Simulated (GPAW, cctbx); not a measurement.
## Ti2BiAs2: deformation density and structure factors from DFT

Aim: compute the bonding part of the density of Ti2BiAs2, find which reflections carry it, and see how it biases an ordinary refinement.

The cell comes from substitution in a known structure type and wasn't matched to any measured phase. All numbers below are calculated.

## Step 1: Find the equilibrium geometry

The density hangs on the geometry, so cell and atoms are relaxed first, with the symmetry held. The cutoff is set higher than for the density because stress converges slowly with plane waves.

Settings: GPAW 26.7.0, PBE, 570 eV, 5×5×5 k-points, Fermi–Dirac width 0.1 eV, BFGS to 0.03 eV/Å.

```text
cell
1.0
     0.000000000   -4.186000000    0.000000000
     4.186000000    0.000000000    0.000000000
    -2.093000000    2.093000000    5.376500000
Bi As Ti
1 2 2
Direct
0.000000000 0.000000000 0.000000000
0.639000000 0.639000000 0.278000000
0.361000000 0.361000000 0.722000000
0.250000000 0.750000000 0.500000000
0.750000000 0.250000000 0.500000000
```

```console
$ OMP_NUM_THREADS=1 mpirun -n 4 gpaw python run.py > gpaw.log
```

```text
BFGS:    0      -28.006144        2.738270
BFGS:    1      -28.285430        2.287972
BFGS:    2      -28.890537        0.828363
BFGS:    3      -28.969250        0.888630
...
BFGS:   14      -29.658865        0.096786
BFGS:   15      -29.661255        0.045176
BFGS:   16      -29.662035        0.004612
cell  4.7647 4.7647 5.6184  115.09 115.09 90.00
volume 102.073 A^3, largest force 0.003 eV/A, largest stress 0.04 GPa
```

The cell moved far, while the k-mesh and basis were chosen for the start, so the final shape may be somewhat biased.

After 16 steps the volume has changed by +8.3 % and the energy by -1.656 eV; the largest stress left is 0.04 GPa. It took 3.5 min on 4 cores of Arm Neoverse V2 (shared host), peak memory 1.3 GiB.

Relaxed structure: I4/mmm (no. 139), a = 4.7647 Å, b = 4.7647 Å, c = 8.9922 Å, α = 90.00°, β = 90.00°, γ = 90.00°.

| atom | mult. | x | y | z |
| --- | --- | --- | --- | --- |
| Bi1 | 2 | 0 | 0 | 0 |
| As1 | 4 | 1/2 | 1/2 | 0.1404 |
| Ti1 | 4 | 1/2 | 0 | 1/4 |

## Step 2: The all-electron density

X-rays see the whole electron density, so the PAW density is rebuilt with its core regions. Subtracting spherical free atoms from the same code cancels the cores and leaves the deformation density Δρ, the part due to bonding.

Settings: PBE, 450 eV, 6×6×6 k-points, Fermi–Dirac width 0.1 eV; primitive cell of 5 atoms.

```console
$ OMP_NUM_THREADS=1 mpirun -n 4 gpaw python run.py > gpaw.log
```

```text
|iter:   1|       0s |  -30.148459 | -0.05 |       |
|iter:   2|       1s |  -30.031491 | -2.22 | -1.31 |
|iter:   3|       2s |  -30.134808 | -0.80 | -1.34 |
...
|iter:   9|       9s |  -29.530521c| -5.87 | -3.89 |
|iter:  10|      11s |  -29.530517c| -6.84 | -4.45c|
|iter:  11|      12s |  -29.530516c| -7.89c| -4.93c|
```

```text
gpts.py:43: UserWarning: Initial realspace grid (24,24,28) inconsistent with symmetries.
gpts.py:43: UserWarning: Initial realspace grid (24,24,28) inconsistent with symmetries.
gpts.py:43: UserWarning: Initial realspace grid (24,24,28) inconsistent with symmetries.
gpts.py:43: UserWarning: Initial realspace grid (24,24,28) inconsistent with symmetries.
gpts.py:70: UserWarning: Using symmetrized grid: (28,28,28).
gpts.py:70: UserWarning: Using symmetrized grid: (28,28,28).
gpts.py:70: UserWarning: Using symmetrized grid: (28,28,28).
gpts.py:70: UserWarning: Using symmetrized grid: (28,28,28).
grid (56, 56, 56)  electrons 193.000  moved by bonding 0.885 e
deformation density beyond 0.5 A of the nuclei: max 0.111, min -0.097 e/A^3
atom        x       y       z   Voronoi charge  moment
Bi1    0.0000  0.0000  0.0000      0.153       0.00
As2    0.6404  0.6404  0.2809     -0.129       0.00
As3    0.3596  0.3596  0.7191     -0.129       0.00
Ti4    0.7500  0.2500  0.5000      0.053       0.00
Ti5    0.2500  0.7500  0.5000      0.053       0.00
mean inner potential of superposed free atoms 20.984 V
total magnetic moment 0.000 muB
```

Deformation density in a plane through the shortest contact of the As atom at the origin, in 0.01 e/Å³ (clipped at ±99); x from -1.6 to 4.1 Å, y from 2.4 down to -2.4 Å:

```text
  0   .   .   0  -3  -3  -1   0   0  -1  -3  -3   0   .   .   0
 -2   .   .  -4  -3  -2  -1  -1  -1  -1  -2  -3  -4   .   .  -2
 -3   0   4   3   1   0  -1  -1  -1  -1   0   1   3   4   0  -3
 -1   0   5   8   6   1  -1  -1  -1  -1   1   6   8   5   0  -1
  0   1   4   6   4  -1  -2   0   0  -2  -1   4   6   4   1   0
 -1  -1  -3  -5   .  -4  -3   5   4  -3  -4   .  -5  -3  -1  -1
 -1  -3  -7  -5   .   .  -2   8   8  -2   .   .  -5  -7  -3  -1
 -1  -1  -3  -5   .  -4  -3   4   5  -3  -4   .  -5  -3  -1  -1
  0   1   4   6   4  -1  -2   0   0  -2  -1   4   6   4   1   0
 -1   0   5   8   6   1  -1  -1  -1  -1   1   6   8   5   0  -1
 -3   0   4   3   1   0  -1  -1  -1  -1   0   1   3   4   0  -3
 -2   .   .  -4  -3  -2  -1  -1  -1  -1  -2  -3  -4   .   .  -2
  0   .   .   0  -3  -3  -1   0   0  -1  -3  -3   0   .   .   0
```

Atoms in or within 0.15 Å of the plane: As (0.0, 0.0), As (2.5, 0.0), Ti (-1.0, 2.4), Ti (-1.0, -2.4), Ti (3.5, 2.4), Ti (3.5, -2.4) Å. Dots mark points within about 0.45 Å of a nucleus; large values next to them are atomic features.

As gains most (-0.13 e) and Bi loses most (+0.15 e); As is the most electronegative element, but the order of the others doesn't follow electronegativity. Such charges fall far short of formal ones, since overlapping free atoms already put density on their neighbours. Along the shortest contact from the As atom at the map's origin, As–As at 2.53 Å, Δρ is +0.10 e/Å³ at the midpoint: a bond charge, the mark of covalency. At the midpoints of other shortest contacts it is +0.08 (As–Ti, 2.58 Å), -0.01 (Bi–As, 3.23 Å), 0.00 (Bi–Ti, 3.28 Å) and +0.01 (Ti–Ti, 3.37 Å) e/Å³. Point values carry grid noise of about 0.01 e/Å³. The run needed 11 iterations, 18 s.

## Step 3: From the density to structure factors

The Fourier components of Δρ, added to those of the free atoms, give the static X-ray structure factors; the Mott–Bethe relation turns them into the Fourier components V of the potential that fast electrons feel.

```text
static structure factors of the conventional cell: F in electrons, V (Mott-Bethe) in volts
   h  k  l      d  |F| table  |F| free   |F| DFT   change   |V| free  |V| DFT  change %
   0  0  2  4.4961    56.015    55.806    54.836   -0.971     1.471    1.030    -30.0
   1  0  1  4.2102    78.486    78.378    78.122   -0.256     1.495    1.597      6.8
   1  1  0  3.3692   191.713   191.780   192.052    0.272     4.644    4.574     -1.5
   1  1  2  2.6962   188.127   187.846   187.604   -0.242     6.646    6.685      0.6
   1  0  3  2.5371   233.627   233.627   233.986    0.359     7.018    6.966     -0.7
   2  0  0  2.3824   305.165   304.930   304.104   -0.826    10.331   10.436      1.0
   0  0  4  2.2481   104.298   104.049   104.144    0.095     3.149    3.138     -0.3
   2  0  2  2.1051    55.518    55.676    56.132    0.456     0.310    0.355     14.7
   2  1  1  2.0734    71.023    71.029    71.086    0.057     1.072    1.067     -0.5
   1  1  4  1.8700    14.729    14.488    14.433   -0.056     2.333    2.337      0.2
   2  1  3  1.7367   208.054   207.865   207.395   -0.469     5.033    5.065      0.6
   2  2  0  1.6846   269.797   269.500   268.858   -0.641     7.423    7.464      0.6
   1  0  5  1.6826   152.300   152.222   151.809   -0.413     3.361    3.387      0.8
   2  0  4  1.6350    92.661    92.798    93.037    0.239     2.341    2.327     -0.6
```

The largest X-ray change is -0.97 e on 002, 1.7 % of |F|. For electrons V goes as (Z − F)/g², so a change of F counts against Z − F, which is small at low angle and wherever the atoms' terms cancel: |V| of 002 moves by -30.0 % (1.47 to 1.03 V) against -1.7 % in |F|. The last three rows still change by up to 0.64 e; the table stops while the angles are still low. The tabulated Hartree–Fock atoms differ from the free DFT atoms by up to 0.30 e, so the choice of reference atom matters too.

## Step 4: The functional ladder

The same geometry is run with other functionals, to see whether the bonding signal is larger than the spread between approximations. Free atoms are LDA for LDA and PBE otherwise; meta-GGAs and hybrids keep PBE cores. Any other changed setting is in the row's label.

```csv
run,ΔF 002 (e),ΔF 200 (e),ΔF 220 (e),q(As) (e),moved (e),time
PBE,-0.971,-0.826,-0.641,-0.129,0.885,18 s
LDA,-0.948,-0.786,-0.649,-0.124,0.857,18 s
SCAN,-0.846,-0.927,-0.706,-0.151,0.960,47 s
PBE width 1.2 (unsound),-1.109,-0.318,-0.393,-0.090,0.704,47 s
```

At the base's settings ΔF(002) spans -0.971 to -0.846 e, a spread of 13 % of the PBE value; over the three listed reflections the spread is at most 17 %, so sign and size hold across the functionals. The run marked unsound (smearing far too wide) misses ΔF(002) by 0.138 e. Times are from shared hosts.

## Step 5: Refining ordinary atoms against data with bonding

Routine crystallography fits spherical atoms. To see the bias, intensities are simulated from tabulated atoms plus the DFT change ΔF, so that bonding alone can misfit (3424 reflections of the full sphere, merged to the counts below, to 0.5 Å, 1.5 % proportional noise plus counting noise, assumed isotropic U as listed, Δρ smeared by the mean U) and refined with cctbx over different ranges.

| range | data | R1 | GooF | U Bi1 (true 0.0044) | U As1 (true 0.0063) | U Ti1 (true 0.0073) | largest shift (Å) | Δρ max, min (e/Å³) |
| --- | --- | --- | --- | --- | --- | --- | --- | --- |
| all data | 286 | 0.0032 | 1.01 | 0.0044 | 0.0063 | 0.0073 | 0.0000 | 0.33, -0.29 |
| low resolution, d > 0.84 | 74 | 0.0030 | 1.09 | 0.0044 | 0.0063 | 0.0074 | 0.0004 | 0.17, -0.16 |
| high order, d < 0.75 | 189 | 0.0035 | 0.99 | 0.0044 | 0.0063 | 0.0073 | 0.0001 | 0.33, -0.22 |
| occupancies free, d > 0.7 | 115 | 0.0029 | 1.05 | 0.0044 | 0.0062 | 0.0073 | 0.0003 | 0.21, -0.25 |

With all data GooF is 1.01, so at this noise the bonding hardly shows; the top residual peak, near noise level, lies 1.37 Å from As and 1.90 Å from Ti. No U is off by more than 3 s.u. at low resolution. With Bi1 held at 1 and the scale free, the other occupancies refine to As1 0.999(0.001) and Ti1 1.000(0.002), within three s.u. of full.

## Step 6: Answer

Bonding moves 0.89 e in the primitive cell of Ti2BiAs2 and changes the structure factors of the conventional cell in the table above by at most 0.97 e (002, 1.7 %). The shortest bond, As–As, has Δρ = +0.10 e/Å³ at its midpoint, a covalent bond charge. At the base's settings ΔF(002) spans -0.971 to -0.846 e, a spread of 13 % of the PBE value; over the three listed reflections the spread is at most 17 %, so sign and size hold across the functionals. With all data GooF is 1.01, so at this noise the bonding hardly shows. Limits: static density, frozen cores, no spin–orbit coupling.

[Outputs are excerpts: Python notices, other lines and further rows are left out; steps that failed or that the build refused (PBEsol, TPSS) are not shown.]

[Logs are printed without paths, hosts, clocks, repeated set-up lines and the standing remarks that a program may print on its own settings, such as how far it seeks lower states.]
